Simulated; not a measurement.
## 1T-SiS2 monolayer in a perpendicular field

What dipole does a perpendicular field induce in the 1T-SiS2 monolayer, and does the gap follow? A positive field points along +c.

Method: plane-wave DFT, PBE-D3(BJ), built-in PAW (set soft_1); PAW set soft_1.

### 1. Set-up

The cell holds 3 atoms: 2 S and 1 Si. Its edges and angles: a = 3.300 Å, b = 3.300 Å, c = 34.589 Å, α = 90.0°, β = 90.0°, γ = 120.0°. Vacuum lies along c.

As a file:

```cif
data_structure
_symmetry_space_group_name_H-M 'P 1'
_symmetry_Int_Tables_number 1
_cell_length_a 3.3000
_cell_length_b 3.3000
_cell_length_c 34.5889
_cell_angle_alpha 90.000
_cell_angle_beta 90.000
_cell_angle_gamma 120.000
_cell_volume 326.21
loop_
_atom_site_label
_atom_site_type_symbol
_atom_site_fract_x
_atom_site_fract_y
_atom_site_fract_z
_atom_site_occupancy
S1 S 0.66667 0.33333 0.47414 1
Si2 Si 0.00000 0.00000 0.50000 1
S3 S 0.33333 0.66667 0.52586 1
```

### 2. Relaxation

The starting cell is a guess, so the in-plane lattice and the atoms are relaxed first, with the slab cut off from its images along the normal.

File input.yaml:

```yaml
crystal:
  lattice:
    - [3.3, 0.0, 0.0]
    - [-1.65, 2.8578838325, 0.0]
    - [0.0, 0.0, 34.5888543835]
  atoms:
    - { symbol: S, position: [0.6666666667, 0.3333333333, 0.4741411733] }
    - { symbol: Si, position: [0.0, 0.0, 0.5] }
    - { symbol: S, position: [0.3333333333, 0.6666666667, 0.5258588267] }
  periodic: [true, true, false]
kpoints:
  mp_grid: { grid: [12, 12, 1] }
hamiltonian:
  xc: pbe
  dispersion: d3bj
  pseudopotentials: { kind: paw, paw: { folder: soft_1 } }
scf:
  occupations: { method: fermi_dirac, width: 0.05 }
  convergence: { dr2_threshold: 1.0e-09 }
relax:
  f_tol: 0.004
  max_steps: 90
  cell: {}
output:
  write_potential: true
  write_density: true
  volumetric_format: npy
```

The run is started by

```bash
$ dft run input.yaml --threads 2 --pin off --max-ram 3072MiB --backend cpu --events-out ev --progress --plain --runs-dir out
```

Numbers of over 12 decimals in the logs are rounded to 6 here.

The program printed:

```text
Warning: relax.cell: scf.convergence.dr2_threshold = 1e-9 eV is looser than the 2.15862920333e-10 eV advised for a relaxation that steers and ends on the stress (1e-10 eV for each atom of the cell: 3, times the square of relax.cell.stress_2d_tol = 0.05 N/m over 11.8 Å (the atoms' height at the walk's start and 5 Å past either face), 4.241e-2 GPa, over a crystal's default 0.05). What an SCF threshold leaves in a stress goes as its square root, and in the free energy as the threshold itself, and one threshold admits the most on a small cell: [figures from the program's tests cut] Set scf.convergence.dr2_threshold to 2.15862920333e-10 eV or tighter. [rest of the remark cut]
Engine: dft, aarch64-unknown-linux-gnu
Pseudopotentials: kind: paw
Pseudopotential: S, paw, valence charge 6, recommended cutoff 420 eV (normal), soft_1/S.paw
Pseudopotential: Si, paw, valence charge 4, recommended cutoff 420 eV (normal), soft_1/Si.paw
Functional definition: PBE
  parameter kappa = 0.804
  parameter beta = 0.066725
  exchange = pbe_x(kappa = kappa, mu = beta*pi^2/3)
  correlation = pbe_c(beta = beta)
Crystal: 3 atoms, lattice volume = 326.208 Å³
Basis set: ecut = 420 eV, 6475 PW (Γ), exchange–correlation on 48×48×480 points (8 copies of the dense FFT grid, shifted against one another)
Bands: 12, of which v1, the nominal top of the filled ones, is band 8 counted from 1 (7 counted from 0)
Symmetry: 12 space group operations
Space group: P-3m1 (ITA 164), of the structure as read, at distance tolerance 6.9e-5 Å
k-points: 19 of 144
Non-local potential: S, projectors of the file, l = 0: 2, l = 1: 2, l = 2: 1
Non-local potential: Si, projectors of the file, l = 0: 2, l = 1: 2, l = 2: 1
PAW form: soft (Blöchl's): semilocal exchange-correlation on the pseudo side does not see the compensation charge
PAW one-centre angular grid: S, 110 points (default); XC on 64 Gauss nodes
PAW one-centre angular grid: Si, 110 points (default); XC on 64 Gauss nodes
Initial density: superposition of atomic densities (neutral atoms: chi_scale 0, normalization atom)
Initial wavefunctions: pseudopotential atomic-orbital guess
Functional: x = pbe(κ = 0.804, μ = 0.219515), c = pbe(β = 0.066725)
SCF iter   1: F=—  HF=-2440.067716 eV  |F-HF|=—  |Δ(HF+E_count)|=         —  Δρ=2.30e-2  dr2=1.88e0  ethr=3.10e-3  ⟨swp⟩=18.7  Hψ=3739  notcnv=0
preconditioner: auto → Resta (q_TF=auto, 1.651 Å⁻¹)  ε∞=1.4  [insulator: Δε(μ)=2.077 eV  Ē_g=12.332 eV  σ=0.050 eV  W_gap=1.00  n_scr=18 (ndim 8)  ℏωp=8.2 eV  f_vac=0.814  D(μ)=0.00/eV (n_scr^D=0)  ε∞_Penn≈1.4  vacuum switching on, ρ_ref=1.1e-2 e/Å³]
SCF iter   2: F=—  HF=-2439.538064 eV  |F-HF|=—  |Δ(HF+E_count)|=   5.30e-1  Δρ=9.57e-3  dr2=1.90e-1  ethr=3.10e-3  ⟨swp⟩=5.1  Hψ=870  notcnv=0
SCF iter   3: F=—  HF=-2439.505734 eV  |F-HF|=—  |Δ(HF+E_count)|=   3.23e-2  Δρ=3.81e-3  dr2=3.13e-2  ethr=1.18e-3  ⟨swp⟩=3.5  Hψ=522  notcnv=0
SCF iter   4: F=—  HF=-2439.501276 eV  |F-HF|=—  |Δ(HF+E_count)|=   4.46e-3  Δρ=6.29e-4  dr2=2.00e-3  ethr=1.96e-4  ⟨swp⟩=4.1  Hψ=602  notcnv=0
SCF iter   5: F=—  HF=-2439.500983 eV  |F-HF|=—  |Δ(HF+E_count)|=   2.94e-4  Δρ=1.47e-4  dr2=3.96e-5  ethr=1.25e-5  ⟨swp⟩=3.5  Hψ=537  notcnv=0
SCF iter   6: F=—  HF=-2439.501009 eV  |F-HF|=—  |Δ(HF+E_count)|=   2.65e-5  Δρ=2.81e-5  dr2=2.27e-6  ethr=2.47e-7  ⟨swp⟩=3.4  Hψ=517  notcnv=0
SCF iter   7: F=—  HF=-2439.501009 eV  |F-HF|=—  |Δ(HF+E_count)|=   2.26e-7  Δρ=2.78e-6  dr2=2.14e-8  ethr=1.42e-8  ⟨swp⟩=3.4  Hψ=497  notcnv=0
SCF iter   8: F=—  HF=-2439.500990 eV  |F-HF|=—  |Δ(HF+E_count)|=   1.97e-5  Δρ=5.50e-7  dr2=1.09e-9  ethr=6.25e-12  ⟨swp⟩=12.5  Hψ=2466  notcnv=0
SCF iter   9: F=-2439.500990 eV  HF=-2439.500990 eV  |F-HF|=2.73e-12  |Δ(HF+E_count)|=  2.33e-10  Δρ=6.09e-8  dr2=8.63e-12  ethr=6.25e-12  ⟨swp⟩=11.5  Hψ=1735  notcnv=0
SCF 1 converged in 9 iterations: F = -2439.500990 eV  dr2 = 8.63e-12
  greatest PAW one-centre occupation: 0.865 electrons in one spin orbital (limit 2), on the S atom at site 2 (counted from 0), in its partial waves of l = 0
relax step   1: F+E_penalty+E_count = -2439.50098957 eV  Δ(F+E_penalty+E_count) = +0.000e0 eV  max|allowed force component| = 6.386e0 eV/Å  Δτ_max = 0.0000 Å  P = +21.849 N/m  Ω = 326.208 Å³  fix = [c, alpha, beta]  reactions: c +0.000 N/m  (9 SCF iters, accepted)
Crystal: 3 atoms, lattice volume = 330.913 Å³
Basis set: ecut = 420 eV, 6583 PW (Γ), exchange–correlation on 48×48×480 points (8 copies of the dense FFT grid, shifted against one another)
Initial density: handed on by an earlier stage of this run
Initial wavefunctions: those handed on with the density
iter 1 solved again at ethr=2.59e-3 eV; its pass at ethr=3.10e-3 eV (dr2=4.14e-1 eV) is discarded
SCF iter   1: F=—  HF=-2441.651765 eV  |F-HF|=—  |Δ(HF+E_count)|=         —  Δρ=7.95e-3  dr2=3.93e-1  ethr=2.59e-3  ⟨swp⟩=1.0  Hψ=2924  notcnv=0
preconditioner: auto → Resta (q_TF=auto, 1.647 Å⁻¹)  ε∞=1.5  [insulator: Δε(μ)=1.645 eV  Ē_g=11.382 eV  σ=0.050 eV  W_gap=1.00  n_scr=18 (ndim 8)  ℏωp=8.2 eV  f_vac=0.809  D(μ)=0.00/eV (n_scr^D=0)  ε∞_Penn≈1.5  vacuum switching on, ρ_ref=9.4e-3 e/Å³]
SCF iter   2: F=—  HF=-2441.560503 eV  |F-HF|=—  |Δ(HF+E_count)|=   9.13e-2  Δρ=2.91e-3  dr2=2.94e-2  ethr=2.46e-3  ⟨swp⟩=4.5  Hψ=678  notcnv=0
SCF iter   3: F=—  HF=-2441.554161 eV  |F-HF|=—  |Δ(HF+E_count)|=   6.34e-3  Δρ=1.66e-3  dr2=3.95e-3  ethr=1.84e-4  ⟨swp⟩=3.8  Hψ=673  notcnv=0
SCF iter   4: F=—  HF=-2441.554271 eV  |F-HF|=—  |Δ(HF+E_count)|=   1.09e-4  Δρ=3.48e-4  dr2=9.42e-4  ethr=2.47e-5  ⟨swp⟩=3.2  Hψ=463  notcnv=0
SCF iter   5: F=—  HF=-2441.554014 eV  |F-HF|=—  |Δ(HF+E_count)|=   2.57e-4  Δρ=2.43e-5  dr2=1.36e-6  ethr=5.89e-6  ⟨swp⟩=3.3  Hψ=461  notcnv=0
SCF iter   6: F=—  HF=-2441.553936 eV  |F-HF|=—  |Δ(HF+E_count)|=   7.80e-5  Δρ=6.10e-6  dr2=1.32e-7  ethr=8.52e-9  ⟨swp⟩=4.5  Hψ=712  notcnv=0
SCF iter   7: F=—  HF=-2441.553936 eV  |F-HF|=—  |Δ(HF+E_count)|=   6.56e-9  Δρ=1.65e-6  dr2=1.51e-8  ethr=8.22e-10  ⟨swp⟩=3.6  Hψ=506  notcnv=0
SCF iter   8: F=—  HF=-2441.553936 eV  |F-HF|=—  |Δ(HF+E_count)|=   1.51e-9  Δρ=4.03e-7  dr2=1.56e-9  ethr=9.46e-11  ⟨swp⟩=3.4  Hψ=499  notcnv=0
SCF iter   9: F=-2441.553936 eV  HF=-2441.553936 eV  |F-HF|=2.90e-10  |Δ(HF+E_count)|=  2.16e-10  Δρ=1.38e-7  dr2=7.47e-11  ethr=6.25e-12  ⟨swp⟩=13.4  Hψ=1935  notcnv=0
SCF 2 converged in 9 iterations: F = -2441.553936 eV  dr2 = 7.47e-11
  greatest PAW one-centre occupation: 0.861 electrons in one spin orbital (limit 2), on the S atom at site 2 (counted from 0), in its partial waves of l = 0
[...]
preconditioner: auto → Resta (q_TF=auto, 1.651 Å⁻¹)  ε∞=1.6  [insulator: Δε(μ)=1.585 eV  Ē_g=10.965 eV  σ=0.050 eV  W_gap=1.00  n_scr=18 (ndim 8)  ℏωp=8.2 eV  f_vac=0.798  D(μ)=0.00/eV (n_scr^D=0)  ε∞_Penn≈1.6  vacuum switching on, ρ_ref=8.7e-3 e/Å³]
SCF iter   2: F=—  HF=-2442.341002 eV  |F-HF|=—  |Δ(HF+E_count)|=   2.97e-2  Δρ=2.78e-3  dr2=2.46e-2  ethr=9.08e-4  ⟨swp⟩=4.2  Hψ=565  notcnv=0
SCF iter   3: F=—  HF=-2442.336297 eV  |F-HF|=—  |Δ(HF+E_count)|=   4.70e-3  Δρ=1.46e-3  dr2=4.81e-3  ethr=1.54e-4  ⟨swp⟩=3.5  Hψ=572  notcnv=0
SCF iter   4: F=—  HF=-2442.335644 eV  |F-HF|=—  |Δ(HF+E_count)|=   6.53e-4  Δρ=1.92e-4  dr2=8.04e-5  ethr=3.01e-5  ⟨swp⟩=2.6  Hψ=424  notcnv=0
SCF iter   5: F=—  HF=-2442.335670 eV  |F-HF|=—  |Δ(HF+E_count)|=   2.63e-5  Δρ=5.32e-5  dr2=1.13e-5  ethr=5.02e-7  ⟨swp⟩=3.3  Hψ=543  notcnv=0
SCF iter   6: F=—  HF=-2442.335671 eV  |F-HF|=—  |Δ(HF+E_count)|=   1.06e-6  Δρ=1.36e-5  dr2=5.34e-7  ethr=7.07e-8  ⟨swp⟩=3.2  Hψ=493  notcnv=0
SCF iter   7: F=—  HF=-2442.335651 eV  |F-HF|=—  |Δ(HF+E_count)|=   2.00e-5  Δρ=3.32e-6  dr2=4.70e-8  ethr=3.34e-9  ⟨swp⟩=3.5  Hψ=515  notcnv=0
SCF iter   8: F=—  HF=-2442.335651 eV  |F-HF|=—  |Δ(HF+E_count)|=   7.05e-9  Δρ=8.43e-7  dr2=2.36e-9  ethr=2.93e-10  ⟨swp⟩=3.1  Hψ=473  notcnv=0
SCF iter   9: F=-2442.335651 eV  HF=-2442.335651 eV  |F-HF|=2.86e-10  |Δ(HF+E_count)|=  3.83e-10  Δρ=8.50e-8  dr2=2.39e-11  ethr=6.25e-12  ⟨swp⟩=13.1  Hψ=1974  notcnv=0
SCF 3 converged in 9 iterations: F = -2442.335651 eV  dr2 = 2.39e-11
  greatest PAW one-centre occupation: 0.864 electrons in one spin orbital (limit 2), on the S atom at site 2 (counted from 0), in its partial waves of l = 0
relax step   3: F+E_penalty+E_count = -2442.33565142 eV  Δ(F+E_penalty+E_count) = -7.817e-1 eV  max|allowed force component| = 5.737e-1 eV/Å  Δτ_max = 0.1947 Å  P = -0.201 N/m  Ω = 325.348 Å³  energy of the carried Pulay correction = +2.101e-5 eV  fix = [c, alpha, beta]  reactions: c -0.000 N/m  (9 SCF iters, accepted)
[...]
relax step   4: F+E_penalty+E_count = -2442.35900756 eV  Δ(F+E_penalty+E_count) = -2.336e-2 eV  max|allowed force component| = 1.310e-1 eV/Å  Δτ_max = 0.0504 Å  P = +0.133 N/m  Ω = 319.403 Å³  energy of the carried Pulay correction = +1.677e-4 eV  fix = [c, alpha, beta]  reactions: c +0.000 N/m  (8 SCF iters, accepted)
[...]
relax step   5: F+E_penalty+E_count = -2442.36036376 eV  Δ(F+E_penalty+E_count) = -1.356e-3 eV  max|allowed force component| = 5.665e-3 eV/Å  Δτ_max = 0.0098 Å  P = +0.007 N/m  Ω = 320.696 Å³  energy of the carried Pulay correction = +1.355e-4 eV  fix = [c, alpha, beta]  reactions: c +0.000 N/m  (6 SCF iters, accepted)
[...]
relax step   6: F+E_penalty+E_count = -2442.36036565 eV  Δ(F+E_penalty+E_count) = -1.894e-6 eV  max|allowed force component| = 7.355e-4 eV/Å  Δτ_max = 0.0004 Å  P = -0.001 N/m  Ω = 320.698 Å³  energy of the carried Pulay correction = +1.355e-4 eV  fix = [c, alpha, beta]  reactions: c -0.000 N/m  (4 SCF iters, accepted)
Initial wavefunctions: pseudopotential atomic-orbital guess (no wavefunctions were taken with the density)
iter 1 solved again at ethr=1.62e-6 eV; its pass at ethr=3.10e-3 eV (dr2=2.59e-4 eV) is discarded
SCF iter   1: F=—  HF=-2442.360282 eV  |F-HF|=—  |Δ(HF+E_count)|=         —  Δρ=4.69e-6  dr2=2.76e-8  ethr=1.62e-6  ⟨swp⟩=5.1  Hψ=4419  notcnv=0
eigensolver tolerance schedule: the retry pair's looser diagonalisation over-reported the residual by 9366.19 of it (diagonalisation noise at an unbounded share of the residual, at the tolerance the schedule requests for it); recorded, not acted on — ethr = c·dr2/N_el stays at c = 1.0e-1
SCF iter   2: F=—  HF=-2442.360287 eV  |F-HF|=—  |Δ(HF+E_count)|=   4.15e-6  Δρ=2.65e-6  dr2=2.75e-8  ethr=1.73e-10  ⟨swp⟩=6.2  Hψ=899  notcnv=0
SCF iter   3: F=—  HF=-2442.360287 eV  |F-HF|=—  |Δ(HF+E_count)|=   2.22e-9  Δρ=1.93e-6  dr2=3.10e-9  ethr=1.72e-10  ⟨swp⟩=2.1  Hψ=317  notcnv=0
SCF iter   4: F=-2442.360287 eV  HF=-2442.360287 eV  |F-HF|=4.86e-10  |Δ(HF+E_count)|=   7.99e-9  Δρ=4.29e-7  dr2=2.86e-10  ethr=6.25e-12  ⟨swp⟩=15.5  Hψ=2671  notcnv=0
SCF 7 converged in 4 iterations: F = -2442.360287 eV  dr2 = 2.86e-10
relax step   7: F+E_penalty+E_count = -2442.36028657 eV  Δ(F+E_penalty+E_count) = +7.908e-5 eV  max|allowed force component| = 6.970e-4 eV/Å  Δτ_max = 0.0000 Å  P = -0.007 N/m  Ω = 320.698 Å³  fix = [c, alpha, beta]  reactions: c -0.000 N/m  stress off target by 6.83e-3 N/m on what of the cell is left free  SCF on the basis re-selected at this cell (its energy is not comparable with the rows above)  (4 SCF iters)
basis re-selected at this cell: Δ(F+E_penalty+E_count) = +7.908e-5 eV, ΔP = -0.005 N/m vs the last step (what re-selecting the basis moved, of the pressure what is left beyond the Pulay correction that the steps carried, after the strain that the cell walked since its last selection, with what the two solves' SCF thresholds leave and, on support functions, any second-order correction that the steps lacked; it is no m [...]
WARN: The output density's exchange-correlation potential varies sharply where the density is thin. Do not read a vacuum level from v_tot or v_xc, or from such a field of the output density. On a cell that repeats whose density bears no net charge and no dipole along the vacuum's axis use v_es (v_loc + v_h of the components); under efield.dipole_correction with no amplitude use v_es + v_field, which holds any externa [...]
SCF converged after 4 iterations
Free energy (F): -2442.360287 eV
Harris-Foulkes:  -2442.360287 eV  (|F-HF|=4.86e-10)
Internal energy: -2442.360286 eV  (E = F + TS)
E sigma→0 (E₀):  -2442.360287 eV
Entropy (-TS):   -0.000000 eV (-0.000 meV/atom)
Fermi energy:    -5.682624 eV
--- Per-component energies (eV) ---
  E_band       = -191.376764
  E_kinetic    = 257.312965
  E_local      = -18150.357519  (includes V_loc(G=0)·N_el)
  E_nonlocal   = 89.560194
  E_hartree    = 8924.170287
  E_xc         = -235.709726
  E_vxc        = -215.264717  (∫ρ·V_xc dr)
  E_paw        = -1728.540168  (= ΣΔE_a)
  E_vpaw       = -20.968952  (= ΣTr[D̂ρ^β])
  E_aug_tail   = 0.000032  (compensation charges beyond the density's cutoff)
  E_ewald      = 8401.973835
  E_disp       = -0.770187  (pairwise vdW)
  E_smearing   = -0.000000  (= −TS)
  E_closure    = -0.000000  (closes the sum)
  Σ components = -2442.360287   (vs F -2442.360287, Δ=0.00e0)
--- Forces (eV/Å), atoms counted from 1 ---
  atom   1  S     -0.00000000    -0.00000000     0.00069705
  atom   2  Si    -0.00000000     0.00000000     0.00000000
  atom   3  S      0.00000000     0.00000000    -0.00069705
  max |Σ_I F_I| component: 1.33e-31 eV/Å
--- 2D stress c σ (N/m, compression-positive) ---
       -0.006826      -0.000000       0.000000
       -0.000000      -0.006826       0.000000
        0.000000       0.000000      -0.000000
  P = ½ c Tr σ = -0.0068 N/m
--- Band table (eV; the first three rows and the last of 19) ---
  k-point 0: bands = [... 4 lower, -6.8280, -6.8280, -6.7548, -6.7548, -2.3841, -1.7581, -1.1539, -1.1539]
  k-point 1: bands = [... 4 lower, -7.5462, -7.3685, -6.9781, -6.4431, -2.1346, -1.4078, -1.0014, -0.9461]
  k-point 2: bands = [... 4 lower, -8.0045, -7.9500, -7.4620, -6.4057, -2.6824, -0.8886, -0.3926, -0.1869]
  k-point 18: bands = [... 4 lower, -11.3018, -10.8353, -7.5154, -7.5154, -3.2642, 0.1035, 0.1035, 1.4619]
  the weakly bound empty levels are not read free of the cell's end (no_gap_told)
--- Relaxed structure (6 steps of the walk, 6 accepted, 1 SCFs on fresh bases) ---
  F+E_penalty+E_count = -2442.36028657 eV   max|allowed force component| = 6.970e-4 eV/Å   (the final SCF, on the basis selected at the relaxed cell)
  cell:  # Å, volume = 320.6975 Å³
    - [3.272008, 0.0, 0]
    - [-1.636004, 2.833642, 0]
    - [0, 0, 34.5888543835]
  atoms:
    - { symbol: S, position: [0.666667, 0.333333, 0.461692] }
    - { symbol: Si, position: [0, 0, 0.500000] }
    - { symbol: S, position: [0.333333, 0.666667, 0.538308] }
```

Run time: 16 s. Hardware: 2 threads of Arm Neoverse V2, shared host; peak memory 0.5 GiB; 31 s of CPU time.

Relaxation path:

```tsv
step	energy less that of the first step (eV)	largest force component (eV/Å)	volume (Å³)
1	0.0000	6.3863	326.21
2	-2.0529	3.4876	330.91
3	-2.8347	0.5737	325.35
4	-2.8580	0.1310	319.40
5	-2.8594	0.0057	320.70
6	-2.8594	0.0007	320.70
7*	-2.8593	0.0007	320.70
```

Relaxation steps marked * repeat the geometry before them on a plane-wave basis chosen anew for their cell, so energy and pressure can jump there.

Forces are held to the 12 operations that the run works with; a distortion that breaks them can't arise in this run.

```tsv
cell as run	before	after	change
a (Å)	3.300	3.272	-0.8 %
b (Å)	3.300	3.272	-0.8 %
```

The atoms that moved most (Å, along periodic axes as changes of fractional coordinates times the final cell, across vacuum about the mean position):

```tsv
atom	dx	dy	dz	length
S1	0.000	0.000	-0.431	0.431
S3	0.000	0.000	0.431	0.431
```

Final coordinates:

```xyz
3
Lattice="3.2720 0.0000 0.0000 -1.6360 2.8336 0.0000 0.0000 0.0000 34.5889" Properties=species:S:1:pos:R:3
S     1.6360    0.9445   15.9694
Si    0.0000    0.0000   17.2944
S     0.0000    1.8891   18.6195
```

The lattice constant a goes from 3.300 to 3.272 Å.

(Part 1 of 2 ends here.)

[Logs are printed without paths, hosts, clocks, repeated set-up lines and the standing remarks that a program may print on its own settings, such as how far it seeks lower states.]

[Hosts, paths, dates, database ids (printed as entryN), source tags and the programs' standing remarks are cut or masked in the printed files.]

[Maps of the electrostatic potential energy from the program leave out the sawtooth potential of an applied field or a dipole correction, so their vacuum need not be flat; planar profiles and work functions include it.]
